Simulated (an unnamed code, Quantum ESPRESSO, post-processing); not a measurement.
Records of electronic-structure calculations.

**Ballistic transmission: Rh chain with one atom pushed 0.5 Å aside at constant bond length**

The cell holds 15 atoms: 15 Rh. Cell: a = 7.500 Å, b = 7.500 Å, c = 34.390 Å, α = 90.0°, β = 90.0°, γ = 90.0°. Regions: left lead, 7 atoms (7 Rh); channel, 1 atom (1 Rh); right lead, 7 atoms (7 Rh). Vacuum lies along a and b. The structure is stacked along c, and the current runs across the ab planes.

```yaml
method: plane-wave DFT, PBEsol, GBRV ultrasoft pseudopotentials (and 3 further levels or steps)
program: Quantum ESPRESSO 7.5, the unnamed code and post-processing
settings_of_one_run: cutoff 34 Ry, smearing, Marzari-Vanderbilt smearing, smearing width 0.01 Ry, SCF threshold 1.00e-7 Ry, gbrv-pbesol-1.5 potentials, 1×1×3 k-mesh, mpi ranks 4, pools 1, omp threads 1
notes: The program’s warnings: large negative density. The geometry is as built, not relaxed, and the leads are short. The chain ran without spin polarisation; chains of d metals can be magnetic.
conductance_from_t_at_the_fermi_level_a_cell: 3.57 G₀
lead_channels_per_spin: 5.00
the_same_conductance_by_dft: 3.76 G₀
```

The junction conducts 3.57 G₀ a cell at the Fermi level (PBEsol, GBRV ultrasoft). At the Fermi level the junction passes 71 % of what the leads offer.

Wall times in the study that this comes from, which may hold more runs than are used here (PBEsol, Rh, 15 atoms), on shared hosts:

| program | run | k-mesh | cutoff | hardware | wall time |
| --- | --- | --- | --- | --- | --- |
| unnamed code | SCF and transmission | 1×1×4 | 420 eV | 4 threads of AMD EPYC 7B13 (Zen 3) | 69 s |

Each time is that of one step. Some steps read the files of earlier runs, which need not all be listed here.

[Logs are printed without paths, hosts, clocks, repeated set-up lines and the standing remarks that a program may print on its own settings, such as how far it seeks lower states.]

[Hosts, paths, dates, database ids (printed as entryN), source tags and the programs' standing remarks are cut or masked in the printed files.]

[Maps of the electrostatic potential energy from the unnamed code leave out the sawtooth potential of an applied field or a dipole correction, so their vacuum need not be flat; planar profiles and work functions include it.]
